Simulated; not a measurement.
# Simulated STM of Pt(100)-p(2x2)-Te, hollow site

What would an STM show on Pt(100)-p(2x2)-Te, hollow site at several biases?

Calculated with an electronic-structure code; plane-wave DFT, PBEsol, built-in PAW, in the first sound run; inputs show where later runs differ.

## Step 1: The structure

The cell holds 17 atoms: 16 Pt and 1 Te. Its edges and angles: a = 5.544 Å, b = 5.544 Å, c = 24.872 Å, α = 90.0°, β = 90.0°, γ = 90.0°. Vacuum lies along c.

## Step 2: Relaxing the slab

The structure is relaxed first, because levels and dipoles at a surface follow the positions of the outer atoms.

File input.yaml:

```yaml
crystal:
  lattice:
    - [5.5437171645, 0.0, 0.0]
    - [0.0, 5.5437171645, 0.0]
    - [0.0, 0.0, 24.8715581839]
  atoms:
    - { symbol: Pt, position: [0.25, 0.25, 0.3417558296] }
    - { symbol: Pt, position: [0.25, 0.75, 0.3417558296] }
    - { symbol: Pt, position: [0.75, 0.25, 0.3417558296] }
    - { symbol: Pt, position: [0.75, 0.75, 0.3417558296] }
    - { symbol: Pt, position: [0.0, 0.0, 0.4205607032] }
    - { symbol: Pt, position: [0.0, 0.5, 0.4205607032] }
    - { symbol: Pt, position: [0.5, 0.0, 0.4205607032] }
    - { symbol: Pt, position: [0.5, 0.5, 0.4205607032] }
    - { symbol: Pt, position: [0.25, 0.25, 0.4993655769] }
    - { symbol: Pt, position: [0.25, 0.75, 0.4993655769] }
    - { symbol: Pt, position: [0.75, 0.25, 0.4993655769] }
    - { symbol: Pt, position: [0.75, 0.75, 0.4993655769] }
    - { symbol: Pt, position: [0.0, 0.0, 0.5781704505] }
    - { symbol: Pt, position: [0.0, 0.5, 0.5781704505] }
    - { symbol: Pt, position: [0.5, 0.0, 0.5781704505] }
    - { symbol: Pt, position: [0.5, 0.5, 0.5781704505] }
    - { symbol: Te, position: [0.25, 0.25, 0.6582441704] }
kpoints:
  mp_grid: { grid: [5, 5, 1] }
hamiltonian:
  xc: pbesol
scf:
  occupations: { method: fermi_dirac, width: 0.1 }
  convergence: { dr2_threshold: 1.0e-08 }
efield:
  axis: 3
  dipole_correction: true
  ramp_position: 0.97
  ramp_width: 0.06
relax:
  f_tol: 0.015
  max_steps: 90
  constraints: [{ sites: [0, 1, 2, 3, 4, 5, 6, 7] }]
output:
  write_potential: true
  write_density: true
  volumetric_format: npy
```

Launch:

```sh
$ dft run input.yaml --threads 4 --pin off --max-ram 12288MiB --backend cpu --events-out ev --progress --plain --runs-dir out
```

Numbers of over 12 decimals in the logs are rounded to 6 here.

What it wrote:

```text
Engine: dft, aarch64-unknown-linux-gnu
Pseudopotentials: kind: paw
Pseudopotential: Pt, paw, valence charge 18, recommended cutoff 420 eV (normal), Pt.paw
Pseudopotential: Te, paw, valence charge 16, recommended cutoff 420 eV (normal), Te.paw
Functional definition: PBEsol
  exchange = pbesol_x
  correlation = pbesol_c
Crystal: 17 atoms, lattice volume = 764.373 Å³
Basis set: ecut = 420 eV, 14967 PW (Γ), exchange–correlation on 80×80×360 points (8 copies of the dense FFT grid, shifted against one another)
Bands: 183, of which v1, the nominal top of the filled ones, is band 152 counted from 1 (151 counted from 0)
Symmetry: 8 space group operations
Space group: P4mm (ITA 99), of the structure as read, at distance tolerance 9.1e-5 Å
k-points: 6 of 25
Non-local potential: Pt, projectors of the file, l = 0: 3, l = 1: 2, l = 2: 2, l = 3: 1
Non-local potential: Te, projectors of the file, l = 0: 2, l = 1: 2, l = 2: 2, l = 3: 2
PAW form: soft (Blöchl's): semilocal exchange-correlation on the pseudo side does not see the compensation charge
PAW frozen core: Pt, regenerated for the run's functional, and the local potential with it (the file was generated under x = pbe(κ = 0.804, μ = 0.219515), c = pbe(β = 0.066725))
PAW frozen core: Te, regenerated for the run's functional, and the local potential with it (the file was generated under x = pbe(κ = 0.804, μ = 0.219515), c = pbe(β = 0.066725))
PAW one-centre angular grid: Pt, 590 points (default); XC on 64 Gauss nodes
PAW one-centre angular grid: Te, 590 points (default); XC on 64 Gauss nodes
Initial density: superposition of atomic densities (neutral atoms: chi_scale 0, normalization atom), corrected by the library's trained network
Initial wavefunctions: pseudopotential atomic-orbital guess
Functional: x = pbesol(κ = 0.804, μ = 0.123457), c = pbesol(β = 0.046)
SCF iter   1: F=—  HF=-205037.044926 eV  |F-HF|=—  |Δ(HF+E_count)|=         —  Δρ=8.99e-3  dr2=5.52e0  ethr=1.77e-3  p=0.178 e·Å  D=4.22e-2 V/Å  ΔV_dip=-1.05 eV  dr2_dipole=1.16e0  V_vac-E_F(+/−)=4.22/5.26 eV  ⟨swp⟩=7.8  Hψ=4673  notcnv=0  defer=32
efield: sawtooth ramp at fractional position 0.9700 (set: `efield.ramp_position`, or a place that a band, a saddle search or an elastic batch's reference lends), width 0.0600; the density the first Hamiltonian is built on has a dipole p = 0.178 e·Å; the dipole correction subtracts the counter field D = 4.22e-2 V/Å, which shifts the + side's vacuum level by -1.05 eV against the − side's; the planar-averaged density in the ramp window peaks in size at 7.6e-6 e/Å³
preconditioner: auto → LDOS  [metal: Δε(μ)=0.009 eV  Ē_g=7.192 eV  σ=0.100 eV  W_gap=0.02  n_scr=158 (ndim 8)  ℏωp=17.3 eV  f_vac=0.590  D(μ)=28.21/eV (n_scr^D=224)  β→1.0]
SCF iter   2: F=—  HF=-205036.922242 eV  |F-HF|=—  |Δ(HF+E_count)|=   1.23e-1  Δρ=4.41e-3  dr2=2.80e-1  ethr=1.77e-3  p=0.236 e·Å  D=5.60e-2 V/Å  ΔV_dip=-1.39 eV  dr2_dipole=1.41e-2  V_vac-E_F(+/−)=4.46/5.86 eV  ⟨swp⟩=2.0  Hψ=1363  notcnv=0  defer=76
SCF iter   3: F=—  HF=-205036.910183 eV  |F-HF|=—  |Δ(HF+E_count)|=   1.21e-2  Δρ=2.15e-3  dr2=1.38e-1  ethr=9.21e-5  p=0.206 e·Å  D=4.89e-2 V/Å  ΔV_dip=-1.22 eV  dr2_dipole=6.14e-3  V_vac-E_F(+/−)=4.46/5.67 eV  ⟨swp⟩=2.5  Hψ=1708  notcnv=0  defer=78
SCF iter   4: F=—  HF=-205036.895089 eV  |F-HF|=—  |Δ(HF+E_count)|=   1.51e-2  Δρ=7.17e-4  dr2=1.00e-2  ethr=4.55e-5  p=0.223 e·Å  D=5.28e-2 V/Å  ΔV_dip=-1.31 eV  dr2_dipole=4.12e-6  V_vac-E_F(+/−)=4.48/5.79 eV  ⟨swp⟩=2.2  Hψ=1563  notcnv=0  defer=78
SCF iter   5: F=—  HF=-205036.894223 eV  |F-HF|=—  |Δ(HF+E_count)|=   8.66e-4  Δρ=3.59e-4  dr2=4.04e-3  ethr=3.29e-6  p=0.222 e·Å  D=5.26e-2 V/Å  ΔV_dip=-1.31 eV  dr2_dipole=2.87e-5  V_vac-E_F(+/−)=4.47/5.78 eV  ⟨swp⟩=2.7  Hψ=1635  notcnv=0  defer=78
SCF iter   6: F=—  HF=-205036.894139 eV  |F-HF|=—  |Δ(HF+E_count)|=   8.33e-5  Δρ=1.53e-4  dr2=8.26e-4  ethr=1.33e-6  p=0.223 e·Å  D=5.27e-2 V/Å  ΔV_dip=-1.31 eV  dr2_dipole=3.09e-12  V_vac-E_F(+/−)=4.47/5.78 eV  ⟨swp⟩=1.2  Hψ=1021  notcnv=0  defer=78
SCF iter   7: F=—  HF=-205036.894108 eV  |F-HF|=—  |Δ(HF+E_count)|=   3.11e-5  Δρ=5.15e-5  dr2=3.78e-5  ethr=2.72e-7  p=0.223 e·Å  D=5.29e-2 V/Å  ΔV_dip=-1.31 eV  dr2_dipole=1.23e-6  V_vac-E_F(+/−)=4.47/5.79 eV  ⟨swp⟩=1.7  Hψ=1210  notcnv=0  defer=78
SCF iter   8: F=—  HF=-205036.894100 eV  |F-HF|=—  |Δ(HF+E_count)|=   8.66e-6  Δρ=2.08e-5  dr2=8.97e-6  ethr=1.24e-8  p=0.223 e·Å  D=5.29e-2 V/Å  ΔV_dip=-1.32 eV  dr2_dipole=8.45e-7  V_vac-E_F(+/−)=4.47/5.79 eV  ⟨swp⟩=2.7  Hψ=1687  notcnv=0  defer=78
SCF iter   9: F=—  HF=-205036.893362 eV  |F-HF|=—  |Δ(HF+E_count)|=   7.37e-4  Δρ=9.83e-6  dr2=2.24e-6  ethr=2.95e-9  p=0.223 e·Å  D=5.29e-2 V/Å  ΔV_dip=-1.31 eV  dr2_dipole=6.92e-11  V_vac-E_F(+/−)=4.47/5.79 eV  ⟨swp⟩=2.2  Hψ=1695  notcnv=0  defer=77
SCF iter  10: F=—  HF=-205036.893363 eV  |F-HF|=—  |Δ(HF+E_count)|=   1.09e-7  Δρ=6.45e-6  dr2=6.04e-7  ethr=7.38e-10  p=0.223 e·Å  D=5.29e-2 V/Å  ΔV_dip=-1.31 eV  dr2_dipole=4.11e-9  V_vac-E_F(+/−)=4.47/5.79 eV  ⟨swp⟩=2.0  Hψ=1480  notcnv=0  defer=77
SCF iter  11: F=—  HF=-205036.893363 eV  |F-HF|=—  |Δ(HF+E_count)|=   2.11e-7  Δρ=3.11e-6  dr2=1.62e-7  ethr=1.99e-10  p=0.223 e·Å  D=5.29e-2 V/Å  ΔV_dip=-1.31 eV  dr2_dipole=2.57e-9  V_vac-E_F(+/−)=4.47/5.79 eV  ⟨swp⟩=2.0  Hψ=1516  notcnv=0  defer=77
SCF iter  12: F=—  HF=-205036.893363 eV  |F-HF|=—  |Δ(HF+E_count)|=   1.41e-7  Δρ=1.25e-6  dr2=3.41e-8  ethr=5.32e-11  p=0.223 e·Å  D=5.29e-2 V/Å  ΔV_dip=-1.31 eV  dr2_dipole=8.24e-10  V_vac-E_F(+/−)=4.47/5.79 eV  ⟨swp⟩=2.8  Hψ=1757  notcnv=0  defer=77
SCF iter  13: F=-205036.893363 eV  HF=-205036.893363 eV  |F-HF|=9.78e-9  |Δ(HF+E_count)|=   1.18e-8  Δρ=4.86e-7  dr2=4.14e-9  ethr=3.29e-12  p=0.223 e·Å  D=5.29e-2 V/Å  ΔV_dip=-1.31 eV  dr2_dipole=3.84e-11  V_vac-E_F(+/−)=4.47/5.79 eV  ⟨swp⟩=9.7  Hψ=7300  notcnv=0
SCF 1 converged in 13 iterations: F = -205036.893363 eV  dr2 = 4.14e-9
  greatest PAW one-centre occupation: 1.000 electrons in one spin orbital (limit 2), on the Pt atom at site 11 (counted from 0), in its partial waves of l = 0
relax step   1: F+E_penalty+E_count = -205036.89336297 eV  Δ(F+E_penalty+E_count) = +0.000e0 eV  max|allowed force component| = 2.617e0 eV/Å  Δτ_max = 0.0000 Å  (13 SCF iters, accepted)
Initial density: handed on by an earlier stage of this run
Initial wavefunctions: those handed on with the density
iter 1 solved again at ethr=3.11e-5 eV; its pass at ethr=3.10e-3 eV (dr2=9.45e-2 eV) is discarded
[...]
SCF iter   1: F=—  HF=-205037.414191 eV  |F-HF|=—  |Δ(HF+E_count)|=         —  Δρ=1.02e-4  dr2=2.10e-4  ethr=2.05e-7  p=0.209 e·Å  D=4.95e-2 V/Å  ΔV_dip=-1.23 eV  dr2_dipole=5.95e-5  V_vac-E_F(+/−)=4.56/5.79 eV  ⟨swp⟩=2.3  Hψ=1883  notcnv=0  defer=86
efield: sawtooth ramp at fractional position 0.9700 (set: `efield.ramp_position`, or a place that a band, a saddle search or an elastic batch's reference lends), width 0.0600; the density the first Hamiltonian is built on has a dipole p = 0.209 e·Å; the dipole correction subtracts the counter field D = 4.95e-2 V/Å, which shifts the + side's vacuum level by -1.23 eV against the − side's; the planar-averaged density in the ramp window peaks in size at 3.0e-6 e/Å³
preconditioner: auto → LDOS  [metal: Δε(μ)=0.020 eV  Ē_g=7.422 eV  σ=0.100 eV  W_gap=0.05  n_scr=158 (ndim 8)  ℏωp=17.3 eV  f_vac=0.597  D(μ)=27.70/eV (n_scr^D=216)  β→1.0]
SCF iter   2: F=—  HF=-205037.414185 eV  |F-HF|=—  |Δ(HF+E_count)|=   5.75e-6  Δρ=3.55e-5  dr2=3.67e-5  ethr=6.91e-8  p=0.209 e·Å  D=4.95e-2 V/Å  ΔV_dip=-1.23 eV  dr2_dipole=7.16e-6  V_vac-E_F(+/−)=4.56/5.79 eV  ⟨swp⟩=2.0  Hψ=1697  notcnv=0  defer=86
SCF iter   3: F=—  HF=-205037.414176 eV  |F-HF|=—  |Δ(HF+E_count)|=   9.00e-6  Δρ=3.47e-5  dr2=2.34e-5  ethr=1.21e-8  p=0.209 e·Å  D=4.95e-2 V/Å  ΔV_dip=-1.23 eV  dr2_dipole=2.30e-7  V_vac-E_F(+/−)=4.55/5.79 eV  ⟨swp⟩=2.7  Hψ=1852  notcnv=0  defer=86
SCF iter   4: F=—  HF=-205037.413426 eV  |F-HF|=—  |Δ(HF+E_count)|=   7.51e-4  Δρ=5.35e-6  dr2=6.12e-7  ethr=7.69e-9  p=0.209 e·Å  D=4.95e-2 V/Å  ΔV_dip=-1.23 eV  dr2_dipole=3.01e-8  V_vac-E_F(+/−)=4.56/5.79 eV  ⟨swp⟩=2.8  Hψ=1840  notcnv=0  defer=86
SCF iter   5: F=—  HF=-205037.413426 eV  |F-HF|=—  |Δ(HF+E_count)|=   3.47e-8  Δρ=2.49e-6  dr2=1.02e-7  ethr=2.01e-10  p=0.209 e·Å  D=4.95e-2 V/Å  ΔV_dip=-1.23 eV  dr2_dipole=1.04e-9  V_vac-E_F(+/−)=4.56/5.79 eV  ⟨swp⟩=2.8  Hψ=1966  notcnv=0  defer=86
SCF iter   6: F=—  HF=-205037.413426 eV  |F-HF|=—  |Δ(HF+E_count)|=   8.00e-8  Δρ=1.18e-6  dr2=2.92e-8  ethr=3.37e-11  p=0.209 e·Å  D=4.95e-2 V/Å  ΔV_dip=-1.23 eV  dr2_dipole=2.62e-12  V_vac-E_F(+/−)=4.56/5.79 eV  ⟨swp⟩=2.3  Hψ=1509  notcnv=0  defer=86
SCF iter   7: F=—  HF=-205037.413426 eV  |F-HF|=—  |Δ(HF+E_count)|=   2.35e-8  Δρ=5.83e-7  dr2=1.06e-8  ethr=3.29e-12  p=0.209 e·Å  D=4.95e-2 V/Å  ΔV_dip=-1.23 eV  dr2_dipole=1.49e-10  V_vac-E_F(+/−)=4.56/5.79 eV  ⟨swp⟩=9.0  Hψ=6981  notcnv=0
SCF iter   8: F=-205037.413426 eV  HF=-205037.413426 eV  |F-HF|=6.40e-9  |Δ(HF+E_count)|=   9.40e-9  Δρ=2.58e-7  dr2=1.20e-9  ethr=3.29e-12  p=0.209 e·Å  D=4.95e-2 V/Å  ΔV_dip=-1.23 eV  dr2_dipole=1.88e-11  V_vac-E_F(+/−)=4.56/5.79 eV  ⟨swp⟩=8.2  Hψ=6271  notcnv=0
SCF 5 converged in 8 iterations: F = -205037.413426 eV  dr2 = 1.20e-9
relax step   5: F+E_penalty+E_count = -205037.41342585 eV  Δ(F+E_penalty+E_count) = -4.654e-5 eV  max|allowed force component| = 2.263e-3 eV/Å  Δτ_max = 0.0017 Å  (8 SCF iters, accepted)
NSCF: frozen V_eff on 6 k-points
the band table was solved once a step of the walk had ended and its energy, with any forces and stress, was formed, with the checks that follow a solve (5317 applications of the Hamiltonian). They found nothing against the state; the energy, forces and stress were not computed again (output.eigenvalues in the input reference)
WARN: The output density's exchange-correlation potential varies sharply where the density is thin. Do not read a vacuum level from v_tot or v_xc, or from such a field of the output density. On a cell that repeats whose density bears no net charge and no dipole along the vacuum's axis use v_es (v_loc + v_h of the components); under efield.dipole_correction with no amplitude use v_es + v_field, which holds any externa [...]
SCF converged after 8 iterations
Free energy (F): -205037.413426 eV
Harris-Foulkes:  -205037.413426 eV  (|F-HF|=6.40e-9)
Internal energy: -205036.539678 eV  (E = F + TS)
E sigma→0 (E₀):  -205036.976552 eV
Entropy (-TS):   -0.873748 eV (-51.397 meV/atom)
Fermi energy:    4.367287 eV
Dipole field:    D = 0.049502 V/Å  (p = 0.209105 e·Å, saw-weighted, corrected)
Work function:   Φ+ = 4.5554 eV   Φ− = 5.7866 eV
Levels:          The Fermi level and band energies are counted from a zero that moves with the ramp; work functions are not
--- Per-component energies (eV) ---
  E_band       = -7801.255201
  E_kinetic    = 10376.006015
  E_local      = -527283.195441  (includes V_loc(G=0)·N_el)
  E_nonlocal   = 2945.834251
  E_hartree    = 258058.311203
  E_xc         = -4277.071374
  E_vxc        = -4926.859626  (∫ρ·V_xc dr)
  E_paw        = -153648.842480  (= ΣΔE_a)
  E_vpaw       = -5041.027215  (= ΣTr[D̂ρ^β])
  E_aug_tail   = 0.002836  (compensation charges beyond the density's cutoff)
  E_efield     = 0.005176  (sawtooth field / dipole correction)
  E_vefield    = 11.368923  (∫n·V_field dr)
  E_ewald      = 208787.443623
  E_core_change = 4.966514  (= ΣΔE_core)
  E_smearing   = -0.873748  (= −TS)
  E_closure    = -0.000000  (closes the sum)
  Σ components = -205037.413426   (vs F -205037.413426, Δ=0.00e0)
--- Forces (eV/Å), atoms counted from 1 ---
  atom   1  Pt    -0.00000000     0.00000000     0.21798188
  atom   2  Pt     0.00000000     0.00000000     0.44957061
  atom   3  Pt    -0.00000000     0.00000000     0.44957061
  atom   4  Pt     0.00000000     0.00000000     0.50714098
  atom   5  Pt    -0.01473765    -0.01473765    -0.40643508
  atom   6  Pt    -0.01473765     0.01473765    -0.40643508
  atom   7  Pt     0.01473765    -0.01473765    -0.40643508
  atom   8  Pt     0.01473765     0.01473765    -0.40643508
  atom   9  Pt    -0.00000000     0.00000000     0.00226332
  atom  10  Pt     0.00000000     0.00000000    -0.00073473
  atom  11  Pt    -0.00000000     0.00000000    -0.00073473
  atom  12  Pt     0.00000000     0.00000000    -0.00151946
  atom  13  Pt    -0.00092009    -0.00092009     0.00066819
  atom  14  Pt    -0.00092009     0.00092009     0.00066819
  atom  15  Pt     0.00092009    -0.00092009     0.00066819
  atom  16  Pt     0.00092009     0.00092009     0.00066819
  atom  17  Te     0.00000000     0.00000000    -0.00047243
  max |Σ_I F_I| component: 1.52e-6 eV/Å
--- Band table (eV; the first three rows and the last of 6) ---
  k-point 0: bands = [... 148 lower, 4.3249, 4.4540, 4.6045, 4.6045, 4.8431, 4.8571, 4.8591, 5.1106, ... 27 higher]
  k-point 1: bands = [... 148 lower, 4.2887, 4.3066, 4.3485, 4.4165, 4.6007, 4.6624, 4.6821, 4.8485, ... 27 higher]
  k-point 2: bands = [... 148 lower, 4.2163, 4.2658, 4.3102, 4.4091, 4.4229, 4.4259, 4.5430, 4.5861, ... 27 higher]
  k-point 5: bands = [... 148 lower, 3.5250, 3.5803, 3.8315, 3.9421, 4.3027, 4.3501, 4.3758, 4.4424, ... 27 higher]
--- Relaxed structure (5 steps of the walk, 5 accepted, 0 SCFs on fresh bases) ---
  F+E_penalty+E_count = -205037.41342585 eV   max|allowed force component| = 2.263e-3 eV/Å
  atoms:
    - { symbol: Pt, position: [0.25, 0.25, 0.3417558296] }
    - { symbol: Pt, position: [0.25, 0.750000, 0.3417558296] }
    - { symbol: Pt, position: [0.750000, 0.25, 0.3417558296] }
    - { symbol: Pt, position: [0.750000, 0.750000, 0.3417558296] }
    - { symbol: Pt, position: [0.0, 0.0, 0.4205607032] }
    - { symbol: Pt, position: [0.0, 0.5, 0.4205607032] }
    - { symbol: Pt, position: [0.5, 0.0, 0.4205607032] }
    - { symbol: Pt, position: [0.5, 0.5, 0.4205607032] }
    - { symbol: Pt, position: [0.25, 0.25, 0.498152] }
    - { symbol: Pt, position: [0.25, 0.750000, 0.498703] }
    - { symbol: Pt, position: [0.750000, 0.25, 0.498703] }
    - { symbol: Pt, position: [0.750000, 0.750000, 0.500388] }
    - { symbol: Pt, position: [-0.00656309, -0.00656309, 0.578307] }
    - { symbol: Pt, position: [-0.00656309, 0.506563, 0.578307] }
    - { symbol: Pt, position: [0.506563, -0.00656309, 0.578307] }
    - { symbol: Pt, position: [0.506563, 0.506563, 0.578307] }
    - { symbol: Te, position: [0.25, 0.25, 0.645150] }
```

The job ended after 2.8 min (4 threads of Arm Neoverse V1, shared host; peak memory 2.9 GiB).

Relaxation path:

```tsv
step	energy less that of the first step (eV)	largest force component (eV/Å)
1	0.0000	2.6167
2	-0.4467	0.9594
3	-0.5110	0.3131
4	-0.5200	0.0187
5	-0.5201	0.0023
```

The run keeps the 8 symmetry operations that it works with, so distortions that break them were not tested.

The atoms that moved most (Å):

```tsv
atom	dx	dy	dz	length
Te17	0.000	0.000	-0.326	0.326
Pt13	-0.036	-0.036	0.003	0.052
Pt15	0.036	-0.036	0.003	0.052
Pt14	-0.036	0.036	0.003	0.052
Pt16	0.036	0.036	0.003	0.052
Pt9	0.000	0.000	-0.030	0.030
Pt12	0.000	0.000	0.025	0.025
Pt10	0.000	0.000	-0.016	0.016
```

Numbers from this step:

| Item | Value |
| --- | --- |
| energy at zero smearing | -205036.9766 eV |
| work function, upper face | 4.555 eV |
| work function, lower face | 5.787 eV |
| dipole along the normal | 0.2091 e·Å |
| step between the vacuum levels | -1.231 eV |

The relaxation took 5 steps and lowered the energy by 0.52 eV; the largest force on the free atoms ends at 0.0023 eV/Å.

The work function of the upper face is 4.56 eV.

(Part 1 of 3 ends here.)

[Logs are printed without paths, hosts, clocks, repeated set-up lines and the standing remarks that a program may print on its own settings, such as how far it seeks lower states.]

[Hosts, paths, dates, database ids (printed as entryN), source tags and the programs' standing remarks are cut or masked in the printed files.]
